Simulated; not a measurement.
# Simulated STM of Ni(110)-(3x1)-Te, hollow site, part 4 of 4

What would an STM show on Ni(110)-(3x1)-Te, hollow site at several biases?

Plane-wave DFT, PBE, built-in PAW (the session's first sound run).

So far, work function, upper face (eV): step 2 (relaxation, PBE) 4.41; step 3 (images and spectra, PBE) 4.40; step 4 (another functional: hamiltonian.xc = "r2scan") 4.46; step 5 (another functional: hamiltonian.xc = "rpbe") 4.28.

## 6. The same run with other settings

This step: plane-wave DFT, PBE, built-in PAW; Tersoff-Hamann images.

A run with a changed input: it repeats the earlier run that gave the images with kpoints.mp_grid.grid from [18, 8, 1] to [4, 2, 1]; its output block differs too.

Input file input.yaml:

```yaml
crystal:
  lattice:
    - [3.52, 0.0, 0.0]
    - [0.0, 7.4670476093, 0.0]
    - [0.0, 0.0, 23.5568211492]
  atoms:
    - { symbol: Ni, position: [0.0, 1.7e-09, 0.3608296699], spin: 0.7 }
    - { symbol: Ni, position: [0.0, 0.3333333317, 0.3608296699], spin: 0.7 }
    - { symbol: Ni, position: [0.0, 0.6666666667, 0.3608296699], spin: 0.7 }
    - { symbol: Ni, position: [0.5, 0.1666666667, 0.4136597155], spin: 0.7 }
    - { symbol: Ni, position: [0.5, 0.5000000017, 0.4136597155], spin: 0.7 }
    - { symbol: Ni, position: [0.5, 0.8333333317, 0.4136597155], spin: 0.7 }
    - { symbol: Ni, position: [0.0, -0.0009355587, 0.4653018359], spin: 0.7 }
    - { symbol: Ni, position: [0.0, 0.334268892, 0.4653018359], spin: 0.7 }
    - { symbol: Ni, position: [0.0, 0.6666666667, 0.465043064], spin: 0.7 }
    - { symbol: Ni, position: [0.5, 0.1666666667, 0.5174924145], spin: 0.7 }
    - { symbol: Ni, position: [0.5, 0.5012483969, 0.5208132441], spin: 0.7 }
    - { symbol: Ni, position: [0.5, 0.8320849365, 0.5208132441], spin: 0.7 }
    - { symbol: Ni, position: [0.0, -0.0056933469, 0.5714113029], spin: 0.7 }
    - { symbol: Ni, position: [0.0, 0.3390266802, 0.5714113029], spin: 0.7 }
    - { symbol: Ni, position: [0.0, 0.6666666667, 0.5674134641], spin: 0.7 }
    - { symbol: Te, position: [0.5, 0.1666666667, 0.6293482201] }
magnetization:
  spin_polarized: true
kpoints:
  mp_grid: { grid: [4, 2, 1] }
hamiltonian:
  xc: pbe
scf:
  occupations: { method: fermi_dirac, width: 0.05 }
  convergence: { dr2_threshold: 1.0e-09 }
  n_extra_bands: 31
efield:
  axis: 3
  dipole_correction: true
  ramp_position: 0.97
  ramp_width: 0.06
output:
  band_densities: [{ e_range: [-0.7, 0] }, { e_range: [0, 0.7] }]
  write_potential: true
  write_density: true
  volumetric_format: npy
```

The run is started by

```console
$ dft run input.yaml --threads 8 --pin off --max-ram 12288MiB --backend cpu --events-out ev --progress --plain --runs-dir out
```

Numbers of over 12 decimals in the logs are rounded to 6 here.

The log of the run:

```text
[...]
Crystal: 16 atoms, lattice volume = 619.168 Å³
Basis set: ecut = 420 eV, 12065 PW (Γ)
Bands: 174, of which v1, the nominal top of the filled ones, is band 143 counted from 1 (142 counted from 0)
Symmetry: 4 space group operations
k-points: 6 of 8
[...]
Starting moments: Σ|m| = 10.5 μB on 15 of 16 sites
[...]
SCF iter   1: F=—  HF=-94554.958549 eV  |F-HF|=—  |Δ(HF+E_count)|=         —  Δρ=2.36e-2 (↑2.15e-2 ↓2.36e-2)  dr2=2.56e1  dr2_m=1.94e0  M=11.194 μB ∫|m|=11.835 μB  β_m=1.00  ethr=3.10e-3  p=0.000 e·Å  D=2.95e-6 V/Å  ΔV_dip=-0.00 eV  dr2_dipole=1.03e0  V_vac-E_F(+/−)=6.88/6.88 eV  ⟨swp⟩=10.1  Hψ=10565  notcnv=0  defer=96
[...]
SCF iter  20: F=-94570.490519 eV  HF=-94570.490519 eV  |F-HF|=4.07e-10  |Δ(HF+E_count)|=  6.55e-10  Δρ=1.95e-7 (↑5.09e-8 ↓1.95e-7)  dr2=3.62e-10  dr2_m=4.28e-11  M=9.554 μB ∫|m|=10.846 μB  ethr=1.00e-12  p=0.009 e·Å  D=2.56e-3 V/Å  ΔV_dip=-0.06 eV  dr2_dipole=3.50e-11  V_vac-E_F(+/−)=4.42/4.48 eV  ⟨swp⟩=14.0  Hψ=9218  notcnv=0
SCF 1 converged in 20 iterations: F = -94570.490519 eV  dr2 = 3.62e-10
[...]
SCF converged after 20 iterations
Magnetization: 9.5539 μB (147.7770 up, 138.2230 down)
Absolute magnetization: 10.8560 μB (∫|ρ↑−ρ↓|, with the PAW one-centre terms)
[...]
Per-site moments (μB) at R_I (Å): [(0.826638, 1.015180), (0.826638, 1.015180), (0.779732, 1.012661), (0.670711, 1.008962), (0.717643, 1.019550), (0.717643, 1.019550), (0.719080, 1.015180), (0.719080, 1.015180), (0.730229, 0.994752), (0.603270, 1.008962), (0.576646, 0.995856), (0.576646, 0.995856), (0.371943, 1.009200), (0.371943, 1.009200), (0.796081, 0.994752), (0.014118, 1.061074)]
Free energy (F): -94570.490519 eV
[...]
Internal energy: -94570.259298 eV  (E = F + TS)
E sigma→0 (E₀):  -94570.374908 eV
Entropy (-TS):   -0.231221 eV (-14.451 meV/atom)
Fermi energy:    2.258091 eV
Dipole field:    D = 0.002555 V/Å  (p = 0.008743 e·Å, saw-weighted, corrected)
Work function:   Φ+ = 4.4156 eV   Φ− = 4.4758 eV
[...]
--- Band table (eV; the first three rows and the last of 12) ---
  k-point 0 ↑: bands = [... 139 lower, 1.5916, 1.6002, 1.6372, 1.6462, 1.6668, 1.7116, 1.7183, 1.7240, ... 27 higher]
  k-point 1 ↑: bands = [... 139 lower, 1.5487, 1.5946, 1.6507, 1.7144, 1.7461, 1.7634, 1.7677, 1.9010, ... 27 higher]
  k-point 2 ↑: bands = [... 139 lower, 1.5066, 1.5551, 1.5665, 1.5967, 1.6127, 1.6660, 1.7199, 1.8826, ... 27 higher]
  k-point 5 ↓: bands = [... 139 lower, 2.3449, 2.4111, 2.4184, 2.4758, 2.4974, 2.6173, 2.6378, 2.7539, ... 27 higher]
--- Band densities, each state counted as filled ---
  window                                       electrons  max residual (eV)  cut levels
  e_range: [-0.7, 0]                8.375000 + 15.875000             3.7e-6           0
  e_range: [0, 0.7]                  1.625000 + 9.750000             1.0e-4           0
```

Run time: 38 s. Hardware: 8 threads of Arm Neoverse V2, shared host; peak memory 3.6 GiB.

| quantity | this run | earlier run | difference |
| --- | --- | --- | --- |
| work function, upper face (eV) | 4.416 | 4.403 | 0.013 |
| work function, lower face (eV) | 4.476 | 4.471 | 0.0047 |
| dipole along the normal (e·Å) | 0.008743 | 0.009949 | -0.0012 |
| total moment (μB) | 9.554 | 9.429 | 0.12 |
| decay constant at -0.7 V (Å⁻¹) | 1.228 | 1.222 | 0.0061 |
| decay constant at +0.7 V (Å⁻¹) | 1.121 | 1.113 | 0.0073 |

What moves beyond 0.01 in its unit (for the dipole 0.5 % and 5e-5 e·Å): dipole along the normal (-0.00121 e·Å), total moment (+0.125 μB) and work function, upper face (+0.013 eV).

The change shows in the results, which are not taken further.

## 7. The same run with other settings

An input spoilt on purpose, to show how the run answers: it repeats the earlier run that gave the images with basis.ecutwfc to 400 K, and scf.max_iter set to 60; its output block differs too.

input.yaml: that of step 6 with these lines changed.

```diff
@@ -25,3 +25,3 @@
 kpoints:
-  mp_grid: { grid: [4, 2, 1] }
+  mp_grid: { grid: [18, 8, 1] }
 hamiltonian:
@@ -32,2 +32,3 @@
   n_extra_bands: 31
+  max_iter: 60
 efield:
@@ -42 +43,3 @@
   volumetric_format: npy
+basis:
+  ecutwfc: "400 K"
```

The log of the run:

```text
Error: inconsistent input (scf.n_extra_bands, basis.ecutwfc, kpoints): n_bands = 174 exceeds the smallest per-k basis n_pw = 0 (k-point 1, counted from 0 among those solved) — raise basis.ecutwfc
```

The job ended after 0.05 s (8 threads; peak memory 0.078 GiB).

The input was rejected at the start.

The program's message: “Error: inconsistent input (scf.n_extra_bands, basis.ecutwfc, kpoints): n_bands = 174 exceeds the smallest per-k basis n_pw = 0 (k-point 1, counted from 0 among those solved) — raise basis.ecutwfc”

The fault put into the input: a cutoff in the wrong unit.

## 8. Outcome

```yaml
work_function: 4.40 eV
filled_states_sample_bias_minus_0p2_v_setpoint_the_mean_density_at_4_a: corrugation 1.1 Å, highest over Te
filled_states_sample_bias_minus_0p7_v_setpoint_the_mean_density_at_4_a: corrugation 1.3 Å, highest over Te
filled_states_sample_bias_minus_1p5_v_setpoint_the_mean_density_at_4_a: corrugation 1.2 Å, highest over Te
empty_states_sample_bias_plus_0p2_v_setpoint_the_mean_density_at_4_a: corrugation 1.5 Å, highest over Te
empty_states_sample_bias_plus_0p7_v_setpoint_the_mean_density_at_4_a: corrugation 1.2 Å, highest over Te
empty_states_sample_bias_plus_1p5_v_setpoint_the_mean_density_at_4_a: corrugation 1.4 Å, highest over Te
```

What this shows: The bright spots lie over Te in the filled states and over Te in the empty states, with corrugations from 1.1 to 1.5 Å. Between 3 and 5 Å the density falls as exp(−2κz) with κ from 1.03 to 1.25 Å⁻¹, so the current drops by a factor of 7.9 to 12 per ångström. A spin-polarised tip changes the corrugation; over all biases run the largest change is from 1.4 to 1.4 Å. The Tersoff-Hamann model takes an s-wave tip and leaves out forces between tip and sample. Images nearer than 3 Å are at the edge of what it can describe. The in-plane cell was held at the value typed in, not relaxed. The magnetic order is the one reached from the typed start; other orders were not compared. Spin-orbit coupling is left out, which matters for the bands of elements this heavy.

[Logs are printed without paths, hosts, clocks, repeated set-up lines and the standing remarks that a program may print on its own settings, such as how far it seeks lower states.]

[Hosts, paths, dates, database ids (printed as entryN), source tags and the programs' standing remarks are cut or masked in the printed files.]
